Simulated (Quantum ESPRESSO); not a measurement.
# Carriers in Ga4AsP3 (ordered alloy, x = 0.75, cubic ordering, run in its primitive cell, cell built by hand), part 3 of 7

Wanted: the gap, valleys, effective masses and constant-relaxation-time transport of Ga4AsP3 (ordered alloy, x = 0.75, cubic ordering, run in its primitive cell, cell built by hand).

Quantum ESPRESSO 7.5; DFT PBEsol, scalar-relativistic, plane waves, GBRV ultrasoft pseudopotentials.

So far, gap on the ground-state mesh (eV): step 2 (a first look on a coarse mesh) 1.38; step 3 (relaxing cell and atoms, occupations fixed, SCF threshold …) 1.14. The relaxed cell has a = 5.485 Å (conventional setting).

The structure was built from a prototype and need not be the compound's stable phase.

**4. Ground state**

The self-consistent density of the unstrained cell, on which its band runs build.

Contents of scf.in:

```
 &control
    calculation='scf',
    prefix='x',
    outdir='./tmp',
    pseudo_dir='./pseudo',
    tprnfor=.true.,
    tstress=.true.,
 /
 &system
    ibrav=0,
    nat=8,
    ntyp=3,
    ecutwfc=45.0,
    ecutrho=270.0,
    occupations='fixed',
    nbnd=50,
 /
 &electrons
    conv_thr=1.0d-12,
    mixing_beta=0.7,
    electron_maxstep=100,
 /
ATOMIC_SPECIES
 P      30.9738  P.upf
 As     74.9216  As.upf
 Ga     69.7230  Ga.upf
CELL_PARAMETERS angstrom
     5.484918072    0.000000000    0.000000000
     0.000000000    5.484918072    0.000000000
     0.000000000    0.000000000    5.484918072
ATOMIC_POSITIONS crystal
 P      0.000000000   0.000000000   0.500000000
 P      0.000000000   0.500000000   0.000000000
 P      0.500000000   0.000000000   0.000000000
 As     0.500000000   0.500000000   0.500000000
 Ga     0.245467377   0.245467377   0.754532623
 Ga     0.245467377   0.754532623   0.245467377
 Ga     0.754532623   0.245467377   0.245467377
 Ga     0.754532623   0.754532623   0.754532623
K_POINTS automatic
 4 4 4 0 0 0
```

Command:

```
$ OMP_NUM_THREADS=1 mpirun -n 4 pw.x -nk 4 -in scf.in > scf.out
```

Log:

```text
[banner, memory and clock lines left out]
Program PWSCF v.7.5

     Message from routine setup:
     using ibrav=0 with symmetry is DISCOURAGED, use correct ibrav instead

     G-vector sticks info

     bravais-lattice index     =            0
     lattice parameter (alat)  =      10.3650  a.u.
     unit-cell volume          =    1113.5431 (a.u.)^3
     number of atoms/cell      =            8
     number of atomic types    =            3
     number of electrons       =        96.00
     number of Kohn-Sham states=           50
     kinetic-energy cutoff     =      45.0000  Ry
     charge density cutoff     =     270.0000  Ry
     scf convergence threshold =      1.0E-12
     mixing beta               =       0.7000
     number of iterations used =            8  plain     mixing
     Exchange-correlation= SLA  PW   PSX  PSC
                           (   1   4  10   8   0   0   0)

     celldm(1)=  10.364993  celldm(2)=   0.000000  celldm(3)=   0.000000
     celldm(4)=   0.000000  celldm(5)=   0.000000  celldm(6)=   0.000000

     crystal axes: (cart. coord. in units of alat)
               a(1) = (   1.000000   0.000000   0.000000 )
               a(2) = (   0.000000   1.000000   0.000000 )
               a(3) = (   0.000000   0.000000   1.000000 )

     reciprocal axes: (cart. coord. in units 2 pi/alat)
               b(1) = (  1.000000  0.000000  0.000000 )
               b(2) = (  0.000000  1.000000  0.000000 )
               b(3) = (  0.000000  0.000000  1.000000 )

     PseudoPot. # 1 for P  read from file:
     ./pseudo/P.upf
     Pseudo is Ultrasoft + core correction, Zval =  5.0
     Using radial grid of  903 points,  6 beta functions with:
                l(1) =   0
                l(2) =   0
                l(3) =   1
                l(4) =   1
                l(5) =   2
                l(6) =   2
     Q(r) pseudized with  8 coefficients,  rinner =    1.300   1.300   1.300
                                                       1.300   1.300

     PseudoPot. # 2 for As read from file:
     ./pseudo/As.upf
     Pseudo is Ultrasoft + core correction, Zval =  5.0
     Using radial grid of  875 points,  6 beta functions with:
                l(1) =   0
                l(2) =   0
                l(3) =   1
                l(4) =   1
                l(5) =   2
                l(6) =   2
     Q(r) pseudized with  8 coefficients,  rinner =    1.300   1.300   1.300
                                                       1.300   1.300

     PseudoPot. # 3 for Ga read from file:
     ./pseudo/Ga.upf
     Pseudo is Ultrasoft + core correction, Zval = 19.0
     Using radial grid of  871 points,  6 beta functions with:
                l(1) =   0
                l(2) =   0
                l(3) =   1
                l(4) =   1
                l(5) =   2
                l(6) =   2
     Q(r) pseudized with  8 coefficients,  rinner =    1.250   1.250   1.250
                                                       1.250   1.250

     atomic species   valence    mass     pseudopotential
     P                 5.00    30.97380     P ( 1.00)
     As                5.00    74.92160     As( 1.00)
     Ga               19.00    69.72300     Ga( 1.00)

     24 Sym. Ops. (no inversion) found

   Cartesian axes

     site n.     atom                  positions (alat units)
         1        P      tau(   1) = (   0.0000000   0.0000000   0.5000000  )
         2        P      tau(   2) = (   0.0000000   0.5000000   0.0000000  )
         3        P      tau(   3) = (   0.5000000   0.0000000   0.0000000  )
         4        As     tau(   4) = (   0.5000000   0.5000000   0.5000000  )
         5        Ga     tau(   5) = (   0.2454674   0.2454674   0.7545326  )
         6        Ga     tau(   6) = (   0.2454674   0.7545326   0.2454674  )
         7        Ga     tau(   7) = (   0.7545326   0.2454674   0.2454674  )
         8        Ga     tau(   8) = (   0.7545326   0.7545326   0.7545326  )

     number of k points=    10
                       cart. coord. in units 2pi/alat
        k(    1) = (   0.0000000   0.0000000   0.0000000), wk =   0.0312500
        k(    2) = (   0.0000000   0.0000000   0.2500000), wk =   0.1875000
        k(    3) = (   0.0000000   0.0000000  -0.5000000), wk =   0.0937500
        k(    4) = (   0.0000000   0.2500000   0.2500000), wk =   0.3750000
        k(    5) = (   0.0000000   0.2500000  -0.5000000), wk =   0.3750000
        k(    6) = (   0.0000000  -0.5000000  -0.5000000), wk =   0.0937500
        k(    7) = (   0.2500000   0.2500000   0.2500000), wk =   0.2500000
        k(    8) = (   0.2500000   0.2500000  -0.5000000), wk =   0.3750000
        k(    9) = (   0.2500000  -0.5000000  -0.5000000), wk =   0.1875000
        k(   10) = (  -0.5000000  -0.5000000  -0.5000000), wk =   0.0312500

     Dense  grid:    83599 G-vectors     FFT dimensions: (  60,  60,  60)

     Smooth grid:    45385 G-vectors     FFT dimensions: (  45,  45,  45)

     Initial potential from superposition of free atoms

     starting charge      91.9993, renormalised to      96.0000
     Starting wfcs are   64 randomized atomic wfcs

     per-process dynamical memory:    76.0 Mb

     Self-consistent Calculation

     iteration #  1     ecut=    45.00 Ry     beta= 0.70
     Davidson diagonalization with overlap
     ethr =  1.00E-02,  avg # of iterations =  3.4

     total energy              =   -1728.55485781 Ry
     estimated scf accuracy    <      27.46407777 Ry

     iteration #  2     ecut=    45.00 Ry     beta= 0.70
     Davidson diagonalization with overlap
     ethr =  1.00E-02,  avg # of iterations =  3.2

     total energy              =   -1743.72144158 Ry
     estimated scf accuracy    <      27.08334422 Ry

     iteration #  3     ecut=    45.00 Ry     beta= 0.70
     Davidson diagonalization with overlap
     ethr =  1.00E-02,  avg # of iterations =  2.5

     total energy              =   -1746.54311986 Ry
     estimated scf accuracy    <       1.88279483 Ry

     iteration #  4     ecut=    45.00 Ry     beta= 0.70
     Davidson diagonalization with overlap
     ethr =  1.96E-03,  avg # of iterations =  2.2

     total energy              =   -1746.52366189 Ry
     estimated scf accuracy    <       0.37939465 Ry

     iteration #  5     ecut=    45.00 Ry     beta= 0.70
     Davidson diagonalization with overlap
     ethr =  3.95E-04,  avg # of iterations =  2.8

     total energy              =   -1746.60625114 Ry
     estimated scf accuracy    <       0.00441285 Ry

     iteration #  6     ecut=    45.00 Ry     beta= 0.70
     Davidson diagonalization with overlap
     ethr =  4.60E-06,  avg # of iterations =  9.7

     total energy              =   -1746.61019187 Ry
     estimated scf accuracy    <       0.00147440 Ry

     iteration #  7     ecut=    45.00 Ry     beta= 0.70
     Davidson diagonalization with overlap
     ethr =  1.54E-06,  avg # of iterations =  2.0

     total energy              =   -1746.60994107 Ry
     estimated scf accuracy    <       0.00079537 Ry

     iteration #  8     ecut=    45.00 Ry     beta= 0.70
     Davidson diagonalization with overlap
     ethr =  8.29E-07,  avg # of iterations =  2.1

     total energy              =   -1746.61002755 Ry
     estimated scf accuracy    <       0.00011181 Ry

     iteration #  9     ecut=    45.00 Ry     beta= 0.70
     Davidson diagonalization with overlap
     ethr =  1.16E-07,  avg # of iterations =  4.4

     total energy              =   -1746.61006842 Ry
     estimated scf accuracy    <       0.00000508 Ry

     iteration # 10     ecut=    45.00 Ry     beta= 0.70
     Davidson diagonalization with overlap
     ethr =  5.30E-09,  avg # of iterations =  5.6

     total energy              =   -1746.61007044 Ry
     estimated scf accuracy    <       0.00000158 Ry

     iteration # 11     ecut=    45.00 Ry     beta= 0.70
     Davidson diagonalization with overlap
     ethr =  1.65E-09,  avg # of iterations =  3.6

     total energy              =   -1746.61007079 Ry
     estimated scf accuracy    <       0.00000010 Ry

     iteration # 12     ecut=    45.00 Ry     beta= 0.70
     Davidson diagonalization with overlap
     ethr =  1.03E-10,  avg # of iterations =  6.0

     total energy              =   -1746.61007085 Ry
     estimated scf accuracy    <       0.00000004 Ry

     iteration # 13     ecut=    45.00 Ry     beta= 0.70
     Davidson diagonalization with overlap
     ethr =  4.58E-11,  avg # of iterations =  2.1

     total energy              =   -1746.61007085 Ry
     estimated scf accuracy    <          4.9E-09 Ry

     iteration # 14     ecut=    45.00 Ry     beta= 0.70
     Davidson diagonalization with overlap
     ethr =  5.10E-12,  avg # of iterations =  5.7

     total energy              =   -1746.61007086 Ry
     estimated scf accuracy    <          9.0E-10 Ry

     iteration # 15     ecut=    45.00 Ry     beta= 0.70
     Davidson diagonalization with overlap
     ethr =  9.42E-13,  avg # of iterations =  3.6

     total energy              =   -1746.61007086 Ry
     estimated scf accuracy    <          1.1E-10 Ry

     iteration # 16     ecut=    45.00 Ry     beta= 0.70
     Davidson diagonalization with overlap
     ethr =  1.11E-13,  avg # of iterations =  5.3

     total energy              =   -1746.61007086 Ry
     estimated scf accuracy    <          3.3E-12 Ry

     iteration # 17     ecut=    45.00 Ry     beta= 0.70
     Davidson diagonalization with overlap
     ethr =  1.00E-13,  avg # of iterations =  1.0

     End of self-consistent calculation

          k = 0.0000 0.0000 0.0000 (  5695 PWs)   bands (ev):

   -86.3183 -86.3181 -86.3181 -86.3181 -86.3087 -86.3087 -86.3084 -86.3084
   -86.3084 -86.3084 -86.3084 -86.3084  -7.0787  -7.0685  -7.0685  -6.9497
    -6.9497  -6.9497  -6.8885  -6.8885  -6.8885  -6.8855  -6.8855  -6.8855
    -6.8838  -6.8838  -6.8838  -6.8512  -6.8512  -6.8308  -6.8308  -6.8308
    -5.0225  -2.2749  -2.0005  -2.0005   0.7684   0.7684   0.7684   4.8322
     4.8322   4.8322   4.9423   4.9423   4.9423   7.6458   7.6458   7.6458
     8.7886   9.1410

          k = 0.0000 0.0000 0.2500 (  5662 PWs)   bands (ev):

   -86.3181 -86.3180 -86.3180 -86.3179 -86.3085 -86.3085 -86.3084 -86.3084
   -86.3083 -86.3083 -86.3083 -86.3083  -7.0680  -7.0606  -7.0561  -6.9735
    -6.9408  -6.9408  -6.9009  -6.8960  -6.8960  -6.8951  -6.8899  -6.8899
    -6.8806  -6.8755  -6.8755  -6.8552  -6.8483  -6.8357  -6.8357  -6.8337
    -4.7549  -2.8914  -2.1203  -1.9585   0.8656   0.8656   1.8460   4.3872
     4.3872   4.4467   4.4852   5.1526   5.1526   5.9839   6.9787   6.9787
     9.0810   9.8571

          k = 0.0000 0.0000-0.5000 (  5702 PWs)   bands (ev):

   -86.3183 -86.3182 -86.3182 -86.3180 -86.3086 -86.3086 -86.3086 -86.3085
   -86.3085 -86.3085 -86.3084 -86.3084  -7.0558  -7.0516  -7.0213  -7.0187
    -6.9205  -6.9205  -6.9167  -6.9167  -6.9157  -6.9075  -6.8912  -6.8912
    -6.8688  -6.8662  -6.8662  -6.8654  -6.8432  -6.8432  -6.8426  -6.8394
[...]
9.5501   9.7500

          k = 0.0000 0.2500 0.2500 (  5670 PWs)   bands (ev):

[...]
9.6097  10.2412

          k = 0.0000 0.2500-0.5000 (  5676 PWs)   bands (ev):

[...]
10.6534  10.9242

          k = 0.0000-0.5000-0.5000 (  5656 PWs)   bands (ev):

[...]
10.4968  10.4968

          k = 0.2500 0.2500 0.2500 (  5674 PWs)   bands (ev):

[...]
9.5069   9.8573

          k = 0.2500 0.2500-0.5000 (  5692 PWs)   bands (ev):

[...]
10.0961  10.2581

          k = 0.2500-0.5000-0.5000 (  5684 PWs)   bands (ev):

[...]
-3.2903  -3.0030  -2.9913  -2.9913   1.2128   1.4199   1.4379   1.4379
     5.1218   5.2950   5.2950   5.4476   6.2224   6.3596   6.5991   6.5991
    10.0304  10.0305

          k =-0.5000-0.5000-0.5000 (  5616 PWs)   bands (ev):

   -86.3180 -86.3178 -86.3178 -86.3178 -86.3084 -86.3084 -86.3084 -86.3081
   -86.3081 -86.3081 -86.3081 -86.3081  -7.0429  -7.0344  -7.0344  -7.0344
    -6.9273  -6.9273  -6.9263  -6.9263  -6.9263  -6.9228  -6.9228  -6.9228
    -6.8458  -6.8458  -6.8458  -6.8440  -6.8440  -6.8440  -6.8427  -6.8427
    -3.2050  -2.8969  -2.8969  -2.8969   0.7074   0.9509   0.9509   0.9509
     6.2691   6.2691   6.3911   6.3911   6.3911   6.7239   6.7239   6.7239
     9.0490   9.0722

     highest occupied, lowest unoccupied level (ev):     7.6458    8.7886

!    total energy              =   -1746.61007086 Ry
     estimated scf accuracy    <          9.7E-13 Ry

     The total energy is the sum of the following terms:
     one-electron contribution =   -1593.66620668 Ry
     hartree contribution      =     829.55560648 Ry
     xc contribution           =    -241.05259540 Ry
     ewald contribution        =    -741.44687526 Ry

     convergence has been achieved in  17 iterations

     Forces acting on atoms (cartesian axes, Ry/au):

     atom    1 type  1   force =     0.00000000    0.00000000    0.00000000
     atom    2 type  1   force =     0.00000000    0.00000000    0.00000000
     atom    3 type  1   force =     0.00000000    0.00000000    0.00000000
     atom    4 type  2   force =     0.00000000    0.00000000    0.00000000
     atom    5 type  3   force =     0.00000397    0.00000397   -0.00000397
     atom    6 type  3   force =     0.00000397   -0.00000397    0.00000397
     atom    7 type  3   force =    -0.00000397    0.00000397    0.00000397
     atom    8 type  3   force =    -0.00000397   -0.00000397   -0.00000397

     Total force =     0.000014     Total SCF correction =     0.000004
     SCF correction compared to forces is large: reduce conv_thr to get better values

     Computing stress (Cartesian axis) and pressure

          total   stress  (Ry/bohr**3)                   (kbar)     P=       -0.15
  -0.00000105   0.00000000   0.00000000           -0.15        0.00        0.00
   0.00000000  -0.00000105   0.00000000            0.00       -0.15        0.00
   0.00000000   0.00000000  -0.00000105            0.00        0.00       -0.15

     XML data file, charge density, pseudopotentials, collected wavefunctions
```

It took 50 s on 4 MPI ranks of Arm Neoverse V1, shared host; peak memory 0.18 GiB; 3.3 min of CPU time.

At this level the gap is 1.14 eV on the k-mesh of the self-consistent run, which can miss the band edges.

(Part 3 of 7 ends here.)

[Launcher and loader lines and one remark on files are left out of these logs.]

[Logs are printed without paths, hosts, clocks, repeated set-up lines and the standing remarks that a program may print on its own settings, such as how far it seeks lower states.]

[Hosts, paths, dates, database ids (printed as entryN), source tags and the programs' standing remarks are cut or masked in the printed files.]
